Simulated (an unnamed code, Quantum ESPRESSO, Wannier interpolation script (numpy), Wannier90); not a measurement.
## Turning the moments of free-standing triangular V monolayer, spacing 3.216 A

The moments of free-standing triangular V monolayer, spacing 3.216 A are set along different axes. Does the Hall vector follow them, and does its size change?

Method: PBE, plane waves, spinors with spin–orbit coupling; Wannier interpolation on the unnamed code's states.

Report form: the programs' logs are mostly left out.

**1. The starting structure**

The cell holds 1 atom: 1 V. Cell: a = 3.216 Å, b = 3.216 Å, c = 14.000 Å, α = 90.0°, β = 90.0°, γ = 120.0°. model lattice. Vacuum lies along c.

 

**2. Self-consistent run, the unnamed code**

Anomalous and spin Hall currents need spin–orbit coupling here, so the states are spinors from the start. The run fixes the density and the energy scale for the windows of the Wannier step. With the coupling on, the direction of the moments lowers the symmetry and decides which components may be finite. A path through the zone is solved too, as a test for the model.

Starting order: parallel moments, majority spin along (0.00, 0.00, 1.00).

input.yaml

```yaml
crystal:
  lattice:
    - [3.216, 0.0, 0.0]
    - [-1.608, 2.785138, 0.0]
    - [0.0, 0.0, 14.0]
  atoms:
    - { symbol: V, position: [0.0, 0.0, 0.5], spin: 1.5, spin_axis: [0.0, 0.0, 1.0] }
kpoints:
  mp_grid: { grid: [8, 8, 1] }
  band_path:
    path:
      - [0.0, 0.0, 0.0]
      - [0.4999999797, 2.71e-08, 0.0]
      - [0.3333333198, 0.3333333739, 0.0]
      - [0.0, 0.0, 0.0]
    npoints: 15
scf:
  occupations: { method: fermi_dirac, width: 0.05 }
  n_extra_bands: 15
  max_iter: 120
hamiltonian:
  xc: pbe
  pseudopotentials: { kind: nc_fr }
magnetization:
  noncollinear: true
  spin_orbit: true
basis:
  ecutwfc: 910.0
output:
  write_bands: true
  eigenvalues: true
checkpoint:
  write: ck
```

Command:

```
> dft run input.yaml --threads 2 --pin off --max-ram 6144MiB --backend cpu --events-out ev --progress --plain --runs-dir out
```

Elapsed: 36 s, on 2 threads of Arm Neoverse V2, shared host; peak memory 0.82 GiB; 71 s of CPU time.

Read from the output:

| Item | Value |
| --- | --- |
| Fermi energy | -1.721 eV |
| magnetization | 3.852 μB |

The run ends ferromagnetic, in the typed pattern.

The cutoff lies under the one recommended for these potentials, to save time; total energies need not be converged at it.

**3. Wannier functions**

The dense sums are done on a tight-binding model made from this coarse mesh. The frozen window covers the Fermi energy, where the model has to be best; the outer window reaches high to give the trial orbitals states to project on.

Trial orbitals: V 4s, V 4p and V 3d (18 spinor functions). The windows are counted from the Fermi energy of the run before: outer to 38.0 eV above it, frozen to 3.0 eV.

input.yaml, the sections that differ from step 2:

```yaml
kpoints:
  mp_grid: { grid: [8, 8, 1] }
checkpoint:
  read: ck
  post_process_only: true
output:
  wannier:
    kmesh: [5, 5, 1]
    projections:
      - { species: V, l: s, shell: 4 }
      - { species: V, l: p, shell: 4 }
      - { species: V, l: d, shell: 3 }
    seedname: w
    disentanglement: { window: [-6.08, 36.28], frozen_window: [-6.08, 1.28] }
# crystal, scf, hamiltonian, magnetization, basis: as in step 2
```

It took 3.9 min on 2 threads; peak memory 2.2 GiB; 7.7 min of CPU time.

The run wrote the overlaps, projections and energies for the next step.

**4. Berry-phase sums**

The Berry curvature peaks sharply where spin–orbit coupling splits states near the Fermi energy, so the sum is repeated on finer meshes, and a temperature smooths the occupation step.

A script picks the subspace from the projections, lowers the spread by a short descent, and takes spin and orbital operators from the orthonormalised projections. Pairs of states closer than 0.02 eV are damped in the spin and orbital sums (the key broadening serves the optics alone). Meshes are rounded to multiples of the Wannier mesh, and the results are averaged over the point group, which imposes its zeros and equalities. The tops of the windows are set anew from the energies on the Wannier mesh. The key l_leaves_out drops the listed p shells from the orbital operator. The cell holds 14.0 Å along the normal, vacuum included. Logs give S/cm of that cell; tables and results give the sheet's conductance, and components with a current or field along the normal have no meaning. The axis is that of the majority spin, which the programs print as a positive magnetization.

berry.in

```
seed = w
model = projections
fermi_energy = -1.72052
temperature = 300
threads = 2
electrons = 5
moments = 0.000 -0.000 2.701
meshes = 60 60 1  125 125 1  190 190 1
reduce_mesh = true
outer_window = -6.08 36.23
frozen_window = -6.08 1.28
subspace_iterations = 15
spread_steps = 150
start = atomic
l_leaves_out = 2  # p shells of the metals
broadening = 0.1
plane = -0.5 -0.5 -0.0  1 0 0  0 1 0
plane_points = 61
node_window = 0.2
node_mesh = 14
tight_binding_limit = true
bands_file = bands.tsv
path = 0 0 0  0.49999998 2.71e-08 0  0.33333332 0.33333337 0  0 0 0
check_window = 1.5
```

Command:

```
> python berry.py berry.in
```

Run time: 8.6 s. Hardware: 2 threads; peak memory 0.4 GiB.

Counting electrons on the dense mesh moves the Fermi energy by +49 meV from the typed one; the mesh and smearing of the self-consistent run and the miss of the model all enter. All sums of the script use the moved value.

The model follows the run's bands within 1.5 eV of the Fermi energy to 40 meV r.m.s. and 276 meV at worst, inside the 50 and 400 meV that were set as limits.

On the meshes from coarse to fine the Hall conductance at 300 K reads -0.129, -0.178 and -0.166 e²/h. The last step changes it by about 7 %.

On the meshes from coarse to fine the spin Hall component z:xy at 300 K reads -0.025, -0.034 and -0.033 (hbar/e) e²/h. The value is small, and the last step changes it by about 0.001.

T = 300 K, mesh [190, 190, 1]. Table of anomalous Hall conductivity, xy by shift of the Fermi energy, zero at the neutral filling:

| shift of the Fermi energy (eV) | anomalous Hall conductivity, xy (e²/h) |
| --- | --- |
| -1.50 | 0.121 |
| -1.35 | 0.702 |
| -1.20 | 0.448 |
| -1.05 | -0.243 |
| -0.95 | 0.055 |
| -0.80 | 0.308 |
| -0.65 | 0.932 |
| -0.50 | 0.369 |
| -0.35 | -0.199 |
| -0.20 | 0.013 |
| -0.05 | -0.113 |
| 0.00 | -0.166 |
| 0.05 | -0.157 |
| 0.20 | -0.089 |
| 0.35 | -0.434 |
| 0.50 | -0.14 |
| 0.65 | -0.015 |
| 0.80 | -0.046 |
| 0.95 | -0.065 |
| 1.05 | -0.216 |
| 1.20 | -0.038 |
| 1.35 | -0.22 |
| 1.50 | -0.253 |

T = 300 K, mesh [190, 190, 1]. Table of spin Hall conductivity, z:xy by shift of the Fermi energy, zero at the neutral filling:

shift of the Fermi energy (eV), spin Hall conductivity, z:xy ((hbar/e) e²/h) and a bar from the least value:
```
    -1.50     -0.060 ###################
    -1.40     -0.151 ###############
    -1.35     -0.309 #########
    -1.25     -0.508 #
    -1.20     -0.186 ##############
    -1.10      0.216 ##############################
    -1.00      0.015 ######################
    -0.95     -0.023 ####################
    -0.85     -0.117 #################
    -0.75     -0.128 ################
    -0.70     -0.220 #############
    -0.60     -0.534 
    -0.55     -0.361 #######
    -0.45     -0.082 ##################
    -0.35     -0.001 #####################
    -0.30      0.003 #####################
    -0.20     -0.013 #####################
    -0.10     -0.014 #####################
    -0.05     -0.030 ####################
     0.00     -0.033 ####################
     0.05     -0.018 #####################
     0.10      0.001 #####################
     0.20      0.035 #######################
     0.30      0.084 #########################
     0.35      0.183 #############################
     0.45      0.101 #########################
     0.55      0.035 #######################
     0.60      0.008 ######################
     0.70      0.006 ######################
     0.75      0.009 ######################
     0.85      0.003 #####################
     0.95     -0.009 #####################
     1.00     -0.025 ####################
     1.10     -0.093 ##################
     1.20      0.011 ######################
     1.25      0.023 ######################
     1.35      0.066 ########################
     1.40      0.052 #######################
     1.50      0.034 #######################
```

**5. The state with spin–orbit coupling, the unnamed code**

The moments are set along another axis, and the chain is run anew.

Starting order: parallel moments, majority spin along (1.00, 0.00, 0.00).

input.yaml, the sections that differ from step 3:

```yaml
crystal:
  lattice:
    - [3.216, 0.0, 0.0]
    - [-1.608, 2.785138, 0.0]
    - [0.0, 0.0, 14.0]
  atoms:
    - { symbol: V, position: [0.0, 0.0, 0.5], spin: 1.5, spin_axis: [1.0, 0.0, 0.0] }
kpoints:
  mp_grid: { grid: [8, 8, 1] }
  band_path:
    path:
      - [0.0, 0.0, 0.0]
      - [0.4999999797, 2.71e-08, 0.0]
      - [0.3333333198, 0.3333333739, 0.0]
      - [0.0, 0.0, 0.0]
    npoints: 15
output:
  write_bands: true
  eigenvalues: true
checkpoint:
  write: ck
# scf, hamiltonian, magnetization, basis: as in step 3
```

Command:

```
> dft run input.yaml --threads 2 --pin off --max-ram 6144MiB --backend cpu --events-out ev --progress --plain --runs-dir out
```

Elapsed: 51 s, on 2 threads; peak memory 0.9 GiB.

Read from the output:

```yaml
fermi_energy: -1.720 eV
magnetization: 3.852 μB
```

The run ends ferromagnetic, in the typed pattern.

**6. Wannier functions**

The Wannier step is made anew for this run.

Trial orbitals: V 4s, V 4p and V 3d (18 spinor functions). The windows are counted from the Fermi energy of the run before: outer to 38.0 eV above it, frozen to 3.0 eV.

input.yaml, the sections that differ from step 5:

```yaml
kpoints:
  mp_grid: { grid: [8, 8, 1] }
checkpoint:
  read: ck
  post_process_only: true
output:
  wannier:
    kmesh: [5, 5, 1]
    projections:
      - { species: V, l: s, shell: 4 }
      - { species: V, l: p, shell: 4 }
      - { species: V, l: d, shell: 3 }
    seedname: w
    disentanglement:
      window: [-6.08, 36.28]
      frozen_window: [-6.08, 1.28]
      conv_tol: 1.0e-07
      mix: 1.0
    minimise: true
    conv_tol: 1.0e-05
    max_iter: 1500
    write_tb: true
    ahc: { kmesh: [15, 15, 1], sigma_tolerance_s_per_cm: 25.0 }
# crystal, scf, hamiltonian, magnetization, basis: as in step 5
```

It took 5.9 min on 2 threads; peak memory 2.3 GiB; 12 min of CPU time.

Read from the output:

* gauge-invariant spread: 16.64 Å²
* total spread: 21.50 Å²
* line searches of the spread: 81
* subspace iterations: 49
* mean miss of frozen states between mesh points: 0.01777 eV

The run warns that some states missed the solver's threshold; the test on the path below shows whether that reached the model.

**7. Interpolation on dense meshes**

The script again builds its own model from the overlaps and sums it.

berry.in: that of step 4 with these lines changed.

```diff
@@ -2,3 +2,3 @@
 model = projections
-fermi_energy = -1.72052
+fermi_energy = -1.72039
 temperature = 300
@@ -6,3 +6,3 @@
 electrons = 5
-moments = 0.000 -0.000 2.701
+moments = 2.701 -0.000 -0.000
 meshes = 60 60 1  125 125 1  190 190 1
```

Command:

```
> python berry.py berry.in
```

Wall time 11 s (2 threads); peak memory 0.4 GiB.

Counting electrons on the dense mesh moves the Fermi energy by +50 meV from the typed one; the mesh and smearing of the self-consistent run and the miss of the model all enter. All sums of the script use the moved value.

The model follows the run's bands within 1.5 eV of the Fermi energy to 41 meV r.m.s. and 287 meV at worst, inside the 50 and 400 meV that were set as limits.

The magnetic point group allows no Hall current in the plane, so the Hall and Nernst sums vanish at every filling.

**8. Side by side**

| run | Hall conductance, xy (e²/h) | miss along the path near the Fermi energy, r.m.s. (eV) | core-minutes |
| --- | --- | --- | --- |
| spin along (0.00, 0.00, 1.00) | -0.166 | 0.0403 | 9.3 |
| spin along (1.00, 0.00, 0.00) | 0 | 0.0414 | 14 |

**9. Outcome**

| Item | Value |
| --- | --- |
| Hall conductance, xy, spin along (0.00, 0.00, 1.00) | -0.166 e²/h |
| Hall conductance, xy, spin along (1.00, 0.00, 0.00) | 0 e²/h |

What this shows: The sheet's Hall conductance is -0.166 e²/h with the spin along the normal and 0 e²/h with it in the plane, where the symmetry of this direction forbids it at every filling. Some of the Wannier steps also ran the program's own minimisation, which adds to their cost and isn't used in the sums. The free energies of the axes agree within 0.05 meV a cell, too close to name an easy axis. Only the intrinsic part is computed; wherever there are carriers, scattering adds side-jump and skew parts of either sign. The typed magnetic state was kept; it was not shown to be the lowest, and a real sample may order otherwise. The atoms were not relaxed.

[Logs and program files are shortened in this print: banners, set-up blocks, solver, clock and traceback lines can be left out without a mark of their own.]

[Logs are printed without paths, hosts, clocks, repeated set-up lines and the standing remarks that a program may print on its own settings, such as how far it seeks lower states.]

[Hosts, paths, dates, database ids (printed as entryN), source tags and the programs' standing remarks are cut or masked in the printed files.]

[Where a cell is said to come from a database of computed structures, the database is the Materials Project.]

[Lattice constants of own cells that a recipe calls measured were typed without a cited source.]

[This study's Quantum ESPRESSO runs used version 7.5.]
